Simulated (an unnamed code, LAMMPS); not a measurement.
# Glassy 46SiO2-16Al2O3-16BaO-16Li2O-5Sc2O3 (mol %) (121 atoms): cost and accuracy of settings, part 2 of 3

One fixed geometry of glassy 46SiO2-16Al2O3-16BaO-16Li2O-5Sc2O3 (mol %) (121 atoms) is solved on a ladder of settings. A setting counts as converged where the r.m.s. difference of forces stays under 1 % of the r.m.s. force.

unnamed code; Kohn-Sham DFT, PBE, PAW (set soft_2), plane waves.

The cell: 17 Si, 12 Al, 6 Ba, 12 Li, 4 Sc and 70 O. The quench rate of 100 K/ps far exceeds what a furnace or splat quench reaches. The starting topology of bonds comes from the classical model. Only the Γ point is sampled, in a cell whose shortest periodic width is 11 Å. No spin–orbit coupling is included.

So far. Step 4 (Own harder PAW set (930 eV)): Forces differ from the reference by 5.8 meV/Å r.m.s., 0.68 % of their size; the pressure by -0.034 GPa. It took 55 s and 12 cycles; the reference's time can't be set against it, since the two runs asked for unlike analyses.

**5. Spin polarised**

Spin is switched on, but no starting moments are typed.

This step: Kohn-Sham DFT, PBE, PAW (set soft_2), plane waves (unnamed code).

input.yaml reads:

```yaml
crystal:
  lattice:
    - [11.44255, 0.0, 0.0]
    - [0.0, 11.44255, 0.0]
    - [0.0, 0.0, 11.44255]
  atoms:
    [... the 121 atom lines of step 3 ...]
kpoints:
  mp_grid: { grid: [1, 1, 1] }
hamiltonian:
  xc: pbe
scf:
  occupations: { method: fermi_dirac, width: 0.05 }
output:
  forces: true
  stress: true
  populations: true
  dos:
    method: { smearing: { sigma: 0.1 } }
    de: 0.1
    projected: { site_lists: { Al: [Al], Ba: [Ba], Li: [Li], O: [O], Sc: [Sc] } }
  eigenvalues: true
magnetization:
  spin_polarized: true
```

Command:

```console
$ dft run input.yaml --threads 8 --pin off --max-ram 15872MiB --backend cpu --events-out ev --progress --plain --runs-dir out
```

Numbers of over 12 decimals in the logs are rounded to 6 here.

The log of the run:

```text
band count auto-derived: 455 (N_el = 664.0; filled up to band 332; 453 by the electrons, moments and atoms)
[...]
Crystal: 121 atoms, lattice volume = 1498.195 Å³
Basis set: ecut = 420 eV, 29279 PW (Γ), exchange–correlation on 160×160×160 points (8 copies of the dense FFT grid, shifted against one another)
Bands: 455, of which v1, the nominal top of the filled ones, is band 332 counted from 1 (331 counted from 0)
Symmetry: 1 space group operations
[...]
k-points: 1
[...]
SCF iter   1: F=—  HF=-103895.275422 eV  |F-HF|=—  |Δ(HF+E_count)|=         —  Δρ=5.95e-2 (↑5.95e-2 ↓5.95e-2)  dr2=5.35e2  dr2_m=0.00e0  M=0.000 μB ∫|m|=0.000 μB  β_m=0.30  ethr=3.10e-3  ⟨swp⟩=6.0  Hψ=2047  notcnv=0  defer=96
[...]
spin=Collinear: Kerker preconditioning applied to the charge; magnetization (m = ρ↑ − ρ↓) channel mixes plain (no charge-response kernel on spin).
SCF iter   2: F=—  HF=-103866.603553 eV  |F-HF|=—  |Δ(HF+E_count)|=    2.87e1  Δρ=3.36e-2 (↑3.36e-2 ↓3.36e-2)  dr2=1.05e2  dr2_m=0.00e0  M=0.000 μB ∫|m|=0.000 μB  β_m=0.34  ethr=3.10e-3  ⟨swp⟩=4.0  Hψ=903  notcnv=0  defer=102
[...]
spin=Collinear: Resta preconditioning applied to the charge; magnetization (m = ρ↑ − ρ↓) channel mixes plain (no charge-response kernel on spin).
SCF iter   3: F=—  HF=-103845.549702 eV  |F-HF|=—  |Δ(HF+E_count)|=    2.11e1  Δρ=1.83e-2 (↑1.83e-2 ↓1.83e-2)  dr2=4.11e1  dr2_m=0.00e0  M=0.000 μB ∫|m|=0.000 μB  β_m=0.51  ethr=3.10e-3  ⟨swp⟩=2.0  Hψ=783  notcnv=0  defer=113
SCF iter   4: F=—  HF=-103835.394144 eV  |F-HF|=—  |Δ(HF+E_count)|=    1.02e1  Δρ=7.57e-3 (↑7.57e-3 ↓7.57e-3)  dr2=8.42e0  dr2_m=0.00e0  M=0.000 μB ∫|m|=0.000 μB  β_m=0.62  ethr=3.10e-3  ⟨swp⟩=3.0  Hψ=1195  notcnv=0  defer=116
[...]
SCF iter  17: F=—  HF=-103833.438604 eV  |F-HF|=—  |Δ(HF+E_count)|=   8.24e-7  Δρ=2.27e-6 (↑2.27e-6 ↓2.27e-6)  dr2=3.11e-7  dr2_m=0.00e0  M=0.000 μB ∫|m|=0.000 μB  β_m=0.74  ethr=2.95e-10  ⟨swp⟩=2.0  Hψ=613  notcnv=0  defer=114
SCF iter  18: F=-103833.438604 eV  HF=-103833.438604 eV  |F-HF|=2.47e-9  |Δ(HF+E_count)|=   1.77e-7  Δρ=8.34e-7 (↑8.34e-7 ↓8.34e-7)  dr2=3.22e-8  dr2_m=0.00e0  M=0.000 μB ∫|m|=0.000 μB  ethr=1.51e-11  ⟨swp⟩=17.0  Hψ=2869  notcnv=0
SCF 1 converged in 18 iterations: F = -103833.438604 eV  dr2 = 3.22e-8
[...]
SCF converged after 18 iterations
Magnetization: 0.0000 μB (332.0000 up, 332.0000 down)
Absolute magnetization: 0.0000 μB (∫|ρ↑−ρ↓|)
[...]
Per-site moments (μB) at R_I (Å): [(0.0, 0.652449), (0.0, 0.652202), (0.0, 0.653039), (0.0, 0.644467), (0.0, 0.655434), (0.0, 0.660956), (0.0, 0.648223), (0.0, 0.645801), [...]
Free energy (F): -103833.438604 eV
[...]
Internal energy: -103833.438604 eV  (E = F + TS)
E sigma→0 (E₀):  -103833.438604 eV
Fermi energy:    7.258903 eV
[...]
Σ components = -103833.438604   (vs F -103833.438604, Δ=0.00e0)
--- Forces (eV/Å), atoms counted from 1 ---
  atom   1  Si    -0.12442157    -1.26859100     0.12807743
  atom   2  Si     0.05926225     0.00091805     0.32582113
  atom   3  Si     0.03754187     0.71427930    -0.26156181
  atom   4  Si     0.03725143    -0.73801613    -0.15743760
[...]
atom 121  O     -1.17513334     0.08765623     0.71212147
  max |Σ_I F_I| component: 9.97e-5 eV/Å
--- Stress (GPa, compression-positive) ---
        8.021289      -0.600831       0.191719
       -0.600828       5.965403      -0.377384
        0.191715      -0.377387       7.697520
  P = ⅓ Tr σ = 7.2281 GPa (72.281 kbar)
--- Band table (eV) ---
[...]
--- Löwdin populations: 121 sites ---
  site symbol       q [e]    m [muB]
     0     Si      2.3875     0.0000
     1     Si      2.3126     0.0000
     2     Si      2.2732     0.0000
[...]
120      O      6.9689     0.0000
  spilling = 0.011211 (of n_electrons = 664.000000)
```

Wall time 26 s (8 threads of Arm Neoverse V2, shared host); peak memory 3.5 GiB; 3.2 min of CPU time.

The program notes that spin was on with no starting moments.

Forces differ from the reference by 0.016 meV/Å r.m.s., 0.0018 % of their size. It took 26 s and 18 cycles; the reference's time can't be set against it, since the two runs asked for unlike analyses. The run ended on the unpolarised solution; from a start without moments that doesn't show that none is preferred.

The run gave:

```yaml
free_energy: -103833.4386 eV
free_energy_per_atom: -858.1276 eV/atom
scf_cycles: 18
pressure: 7.228 GPa
r_m_s_force_component: 0.8573 eV/Å
longest_force: 3.308 eV/Å
fermi_energy: 7.259 eV
spacing_of_highest_filled_and_lowest_empty_level: 3.048 eV
spilling_of_the_projection: 0.01121
```

Length of the force by element and coordination:

```
element  coordination  atoms  mean length of the force (eV/Å)  spread   least   most
     Al           all     12                            0.966   0.322   0.524   1.55
     Ba           all      6                            0.544   0.175   0.370  0.845
     Ba             6      1                            0.390       0   0.390  0.390
     Ba             8      4                            0.612   0.179   0.370  0.845
     Ba             9      1                            0.428       0   0.428  0.428
     Li           all     12                            0.456   0.208  0.0639  0.865
     Li             3      2                            0.232   0.168  0.0639  0.400
     Li             4      9                            0.516   0.190   0.304  0.865
     Li             5      1                            0.361       0   0.361  0.361
      O           all     70                             1.63    0.64   0.221   3.31
      O             2     11                             1.32   0.433   0.221   1.85
      O             3     30                             1.64   0.591   0.733   3.31
      O             4     25                             1.71   0.643   0.415   2.96
      O             5      4                             1.99    1.01   0.305   2.83
     Sc           all      4                             1.05   0.240   0.694   1.29
     Sc             5      2                            0.971   0.276   0.694   1.25
     Sc             6      2                             1.12   0.165   0.958   1.29
     Si           all     17                             1.20   0.542  0.0485   2.39
```

Löwdin charges by element and coordination (they lack the spilled electrons, 0.062 e an atom on average):

```
element  coordination  atoms  mean charge (e)  spread   least    most
     Al           all     12             1.25  0.0645    1.14    1.34
     Ba           all      6             1.93  0.0243    1.89    1.96
     Ba             6      1             1.89       0    1.89    1.89
     Ba             8      4             1.93  0.0133    1.91    1.94
     Ba             9      1             1.96       0    1.96    1.96
     Li           all     12            0.779   0.014   0.759   0.808
     Li             3      2            0.783  0.0044   0.779   0.787
     Li             4      9            0.778  0.0158   0.759   0.808
     Li             5      1            0.780       0   0.780   0.780
      O           all     70           -0.886  0.0675   -1.08  -0.780
      O             2     11           -0.818  0.0214  -0.854  -0.786
      O             3     30            -0.87  0.0492  -0.982  -0.780
      O             4     25           -0.922  0.0659   -1.08  -0.832
      O             5      4           -0.976  0.0516   -1.04  -0.923
     Sc           all      4             1.27  0.0251    1.24    1.31
     Sc             5      2             1.27  0.0014    1.26    1.27
     Sc             6      2             1.27  0.0352    1.24    1.31
     Si           all     17             1.68  0.0392    1.61    1.75
```

States in the cell by windows of 1 eV, zero at the Fermi level; the larger projections on atomic orbitals stand beside the total:

```
from (eV)  to (eV)  total up  total down   O p  Sc d  Ba p
      -18      -17       3.5         3.5   0.0   0.1   0.0
      -17      -16       0.2         0.2   0.0   0.0   0.0
      -16      -14       0.0         0.0   0.0   0.0   0.0
      -14      -13      11.6        11.6   0.7   0.0  21.9
      -13      -12       6.4         6.4   0.4   0.0  11.9
      -12      -11       0.0         0.0   0.0   0.0   0.0
      -11      -10       6.9         6.9   9.4   0.0   0.1
      -10       -9       5.2         5.2   7.3   0.0   0.0
       -9       -8      10.8        10.8  16.2   0.0   0.1
       -8       -7      17.6        17.6  27.1   0.3   0.1
       -7       -6      23.9        23.9  38.1   0.8   0.1
       -6       -5      35.1        35.1  59.9   1.2   0.3
       -5       -4      42.6        42.6  77.1   1.4   0.3
       -4       -3      43.4        43.4  81.4   0.9   0.3
       -3       -2      22.5        22.5  42.8   0.3   0.1
       -2       -1       2.0         2.0   3.8   0.0   0.0
       -1        1       0.0         0.0   0.0   0.0   0.0
        1        2       2.8         2.8   0.4   3.9   0.0
        2        3      11.0        11.0   1.8  15.3   0.0
        3        4      18.0        18.0   2.4   7.3   0.0
        4        5      19.5        19.5   2.8   4.4   0.1
```

Between -26 and -18 eV lie 133 more states.

The stored curve holds about 596 of the 664 electrons; the rest, give or take the few that broadening carries across the Fermi level, lie in deeper levels below its range.

Not all projections were asked for or kept, so they needn't add up to the total.

The levels nearest the highest filled one (over half full), pooled over k-points and spins:

| level less the highest filled one (eV) | occupation |
| --- | --- |
| -0.578 | 1 |
| -0.578 | 1 |
| -0.382 | 1 |
| -0.382 | 1 |
| 0 | 1 |
| 0 | 1 |
| 3.05 | 0 |
| 3.05 | 0 |
| 3.26 | 0 |
| 3.26 | 0 |
| 3.47 | 0 |
| 3.47 | 0 |

**6. Dispersion D4**

Semilocal functionals miss long-range dispersion, so a term for it is added. Such a term doesn't depend on the density, so the levels stay.

This step: Kohn-Sham DFT, PBE+D4, PAW (set soft_2), plane waves (unnamed code).

Changes to input.yaml since step 5:

```diff
@@ -11,2 +11,3 @@
   xc: pbe
+  dispersion: d4
 scf:
@@ -18,3 +19,3 @@
   dos:
-    method: { smearing: { sigma: 0.1 } }
+    method: { smearing: { sigma: 0.15 } }
     de: 0.1
@@ -22,3 +23 @@
   eigenvalues: true
-magnetization:
-  spin_polarized: true
```

The log of the run:

```text
[...]
Crystal: 121 atoms, lattice volume = 1498.195 Å³
Basis set: ecut = 420 eV, 29279 PW (Γ), exchange–correlation on 160×160×160 points (8 copies of the dense FFT grid, shifted against one another)
Bands: 453, of which v1, the nominal top of the filled ones, is band 332 counted from 1 (331 counted from 0)
Symmetry: 1 space group operations
[...]
k-points: 1
[...]
SCF iter   1: F=—  HF=-103854.829298 eV  |F-HF|=—  |Δ(HF+E_count)|=         —  Δρ=2.19e-3  dr2=1.15e-1  ethr=1.77e-3  ⟨swp⟩=6.0  Hψ=2003  notcnv=0  defer=85
[...]
SCF iter   9: F=—  HF=-103854.829004 eV  |F-HF|=—  |Δ(HF+E_count)|=   8.62e-7  Δρ=3.43e-6  dr2=1.91e-7  ethr=1.93e-10  ⟨swp⟩=2.0  Hψ=571  notcnv=0  defer=117
SCF iter  10: F=-103854.829005 eV  HF=-103854.829005 eV  |F-HF|=1.30e-8  |Δ(HF+E_count)|=   1.32e-7  Δρ=1.54e-6  dr2=3.46e-8  ethr=1.51e-11  ⟨swp⟩=19.0  Hψ=3397  notcnv=0
SCF 1 converged in 10 iterations: F = -103854.829005 eV  dr2 = 3.46e-8
[...]
SCF converged after 10 iterations
Free energy (F): -103854.829005 eV
[...]
Internal energy: -103854.829005 eV  (E = F + TS)
E sigma→0 (E₀):  -103854.829005 eV
Fermi energy:    7.258880 eV
[...]
Σ components = -103854.829005   (vs F -103854.829005, Δ=0.00e0)
--- Forces (eV/Å), atoms counted from 1 ---
  atom   1  Si    -0.10045438    -1.27203022     0.10175180
  atom   2  Si     0.07170722    -0.00861307     0.31713346
  atom   3  Si     0.05442969     0.73286470    -0.25323865
  atom   4  Si     0.06051378    -0.75788718    -0.15097223
[...]
atom 121  O     -1.16183621     0.08441990     0.71665117
  max |Σ_I F_I| component: 1.67e-4 eV/Å
--- Stress (GPa, compression-positive) ---
        5.730943      -0.596896       0.184365
       -0.596893       3.655891      -0.376425
        0.184362      -0.376429       5.397282
  P = ⅓ Tr σ = 4.9280 GPa (49.280 kbar)
--- Band table (eV) ---
[...]
--- Löwdin populations: 121 sites ---
  site symbol       q [e]
     0     Si      2.3875
     1     Si      2.3126
     2     Si      2.2732
[...]
120      O      6.9689
  spilling = 0.011211 (of n_electrons = 664.000000)
```

It took 16 s on 8 threads; peak memory 2.3 GiB.

Forces differ from the reference by 11 meV/Å r.m.s., 1.3 % of their size; the pressure by -2.3 GPa.

**7. Cutoff 500 eV**

The basis is enlarged, to see how much basis error the reference still holds. It goes from 420 to 500 eV.

This step: Kohn-Sham DFT, PBE, PAW (set soft_2), plane waves (unnamed code).

Changes to input.yaml since step 6:

```diff
@@ -11,3 +11,2 @@
   xc: pbe
-  dispersion: d4
 scf:
@@ -19,3 +18,3 @@
   dos:
-    method: { smearing: { sigma: 0.15 } }
+    method: { smearing: { sigma: 0.1 } }
     de: 0.1
@@ -23 +22,3 @@
   eigenvalues: true
+basis:
+  ecutwfc: "500 eV"
```

The log of the run:

```text
[...]
Crystal: 121 atoms, lattice volume = 1498.195 Å³
Basis set: ecut = 500 eV, 38089 PW (Γ), exchange–correlation on 180×180×180 points (8 copies of the dense FFT grid, shifted against one another)
Bands: 453, of which v1, the nominal top of the filled ones, is band 332 counted from 1 (331 counted from 0)
Symmetry: 1 space group operations
[...]
k-points: 1
[...]
SCF iter   1: F=—  HF=-103833.797233 eV  |F-HF|=—  |Δ(HF+E_count)|=         —  Δρ=2.41e-3  dr2=1.18e-1  ethr=1.77e-3  ⟨swp⟩=6.0  Hψ=2004  notcnv=0  defer=86
[...]
SCF iter   9: F=—  HF=-103833.796723 eV  |F-HF|=—  |Δ(HF+E_count)|=   9.43e-7  Δρ=4.15e-6  dr2=2.55e-7  ethr=1.94e-10  ⟨swp⟩=2.0  Hψ=649  notcnv=0  defer=117
SCF iter  10: F=-103833.796723 eV  HF=-103833.796723 eV  |F-HF|=2.23e-8  |Δ(HF+E_count)|=   8.03e-8  Δρ=1.44e-6  dr2=3.43e-8  ethr=1.51e-11  ⟨swp⟩=19.0  Hψ=3585  notcnv=0
SCF 1 converged in 10 iterations: F = -103833.796723 eV  dr2 = 3.43e-8
[...]
SCF converged after 10 iterations
Free energy (F): -103833.796723 eV
[...]
Internal energy: -103833.796723 eV  (E = F + TS)
E sigma→0 (E₀):  -103833.796723 eV
Fermi energy:    7.259166 eV
[...]
Σ components = -103833.796723   (vs F -103833.796723, Δ=0.00e0)
--- Forces (eV/Å), atoms counted from 1 ---
  atom   1  Si    -0.12393451    -1.26877191     0.12837846
  atom   2  Si     0.05939907     0.00077750     0.32573481
  atom   3  Si     0.03701459     0.71423876    -0.26156503
  atom   4  Si     0.03754877    -0.73831955    -0.15749213
[...]
atom 121  O     -1.17605803     0.08731978     0.71273045
  max |Σ_I F_I| component: 1.28e-4 eV/Å
--- Stress (GPa, compression-positive) ---
        8.035182      -0.600723       0.191972
       -0.600719       5.979011      -0.377553
        0.191969      -0.377557       7.711248
  P = ⅓ Tr σ = 7.2418 GPa (72.418 kbar)
--- Band table (eV) ---
[...]
--- Löwdin populations: 121 sites ---
  site symbol       q [e]
     0     Si      2.3883
     1     Si      2.3135
     2     Si      2.2741
[...]
120      O      6.9677
  spilling = 0.011269 (of n_electrons = 664.000000)
```

It took 19 s on 8 threads; peak memory 2.9 GiB.

Forces differ from the reference by 0.56 meV/Å r.m.s., 0.065 % of their size, well within a tolerance of 1 %; the energy by -3.0 meV/atom.

**8. Changed: scf.convergence.dr2_threshold = 1e-08 and scf.n_extra_bands = 4**

Changed here: scf.convergence.dr2_threshold = 1e-08 and scf.n_extra_bands = 4.

Changes to input.yaml since step 7:

```diff
@@ -13,2 +13,4 @@
   occupations: { method: fermi_dirac, width: 0.05 }
+  n_extra_bands: 4
+  convergence: { dr2_threshold: 1.0e-08 }
 output:
@@ -22,3 +24 @@
   eigenvalues: true
-basis:
-  ecutwfc: "500 eV"
```

The log of the run:

```text
[...]
Crystal: 121 atoms, lattice volume = 1498.195 Å³
Basis set: ecut = 420 eV, 29279 PW (Γ), exchange–correlation on 160×160×160 points (8 copies of the dense FFT grid, shifted against one another)
Bands: 336, of which v1, the nominal top of the filled ones, is band 332 counted from 1 (331 counted from 0)
Symmetry: 1 space group operations
[...]
k-points: 1
[...]
SCF iter   1: F=—  HF=-103833.440762 eV  |F-HF|=—  |Δ(HF+E_count)|=         —  Δρ=2.19e-3  dr2=1.15e-1  ethr=1.77e-3  ⟨swp⟩=6.0  Hψ=1612  notcnv=0
[...]
SCF iter  11: F=—  HF=-103833.438604 eV  |F-HF|=—  |Δ(HF+E_count)|=   3.56e-8  Δρ=7.65e-7  dr2=1.17e-8  ethr=1.33e-11  ⟨swp⟩=2.0  Hψ=626  notcnv=0
SCF iter  12: F=-103833.438604 eV  HF=-103833.438604 eV  |F-HF|=4.07e-10  |Δ(HF+E_count)|=   9.44e-9  Δρ=4.36e-7  dr2=2.78e-9  ethr=1.51e-12  ⟨swp⟩=4.0  Hψ=1068  notcnv=0
SCF 1 converged in 12 iterations: F = -103833.438604 eV  dr2 = 2.78e-9
[...]
SCF converged after 12 iterations
Free energy (F): -103833.438604 eV
[...]
Internal energy: -103833.438604 eV  (E = F + TS)
E sigma→0 (E₀):  -103833.438604 eV
Fermi energy:    7.258894 eV
[...]
Σ components = -103833.438604   (vs F -103833.438604, Δ=0.00e0)
--- Forces (eV/Å), atoms counted from 1 ---
  atom   1  Si    -0.12440726    -1.26859339     0.12808902
  atom   2  Si     0.05924444     0.00091101     0.32581625
  atom   3  Si     0.03756916     0.71428544    -0.26159021
  atom   4  Si     0.03725871    -0.73799834    -0.15743060
[...]
atom 121  O     -1.17514546     0.08768182     0.71212771
  max |Σ_I F_I| component: 9.45e-5 eV/Å
--- Stress (GPa, compression-positive) ---
        8.021278      -0.600821       0.191723
       -0.600818       5.965388      -0.377375
        0.191720      -0.377379       7.697498
  P = ⅓ Tr σ = 7.2281 GPa (72.281 kbar)
--- Band table (eV) ---
[...]
--- Löwdin populations: 121 sites ---
  site symbol       q [e]
     0     Si      2.3875
     1     Si      2.3126
     2     Si      2.2732
[...]
120      O      6.9689
  spilling = 0.011211 (of n_electrons = 664.000000)
```

The job ended after 13 s (8 threads; peak memory 2.1 GiB).

Forces differ from the reference by 0.009 meV/Å r.m.s., 0.001 % of their size, well within a tolerance of 1 %.

**9. The ladder side by side**

Differences are against the plane-wave reference (Kohn-Sham DFT, PBE, PAW (set soft_2), plane waves), whose r.m.s. force component is 0.857 eV/Å. Energies are set beside the reference only for runs with its functional, potentials and electron count. The program adds a Pulay correction for the finite basis to its stress, so pressure follows the cutoff otherwise than in a code without one. Times are for 8 threads of Arm Neoverse V2, shared host. The reference's time includes ELF and grids, which some other runs skip.

```csv
run,"Δ force, r.m.s. (meV/Å)",share of r.m.s. force (%),Δ energy (meV/atom),Δ pressure (GPa),Δ gap (eV),cycles,time,host memory (GiB)
reference,-,-,-,-,-,10,16 s,2.3
own harder PAW set (930 eV),5.82,0.678,-,-0.0341,0.0036,12,55 s,7.2
spin polarised §,0.016,0.0018,0,0,0,18,26 s,3.5
dispersion D4,10.9,1.27,-,-2.3,0,10,16 s,2.3
cutoff 500 eV,0.557,0.0649,-2.96,0.0138,2.0e-4,10,19 s,2.9
scf.convergence.dr2_threshold = 1e-08 and scf.n_extra_bands = 4,0.009,0.001,0,0,0,12,13 s,2.1
```

§ No starting moments were typed, so this run doesn't test for magnetism.

(Part 2 of 3 ends here.)

[Logs are printed without paths, hosts, clocks, repeated set-up lines and the standing remarks that a program may print on its own settings, such as how far it seeks lower states.]

[Hosts, paths, dates, database ids (printed as entryN), source tags and the programs' standing remarks are cut or masked in the printed files.]
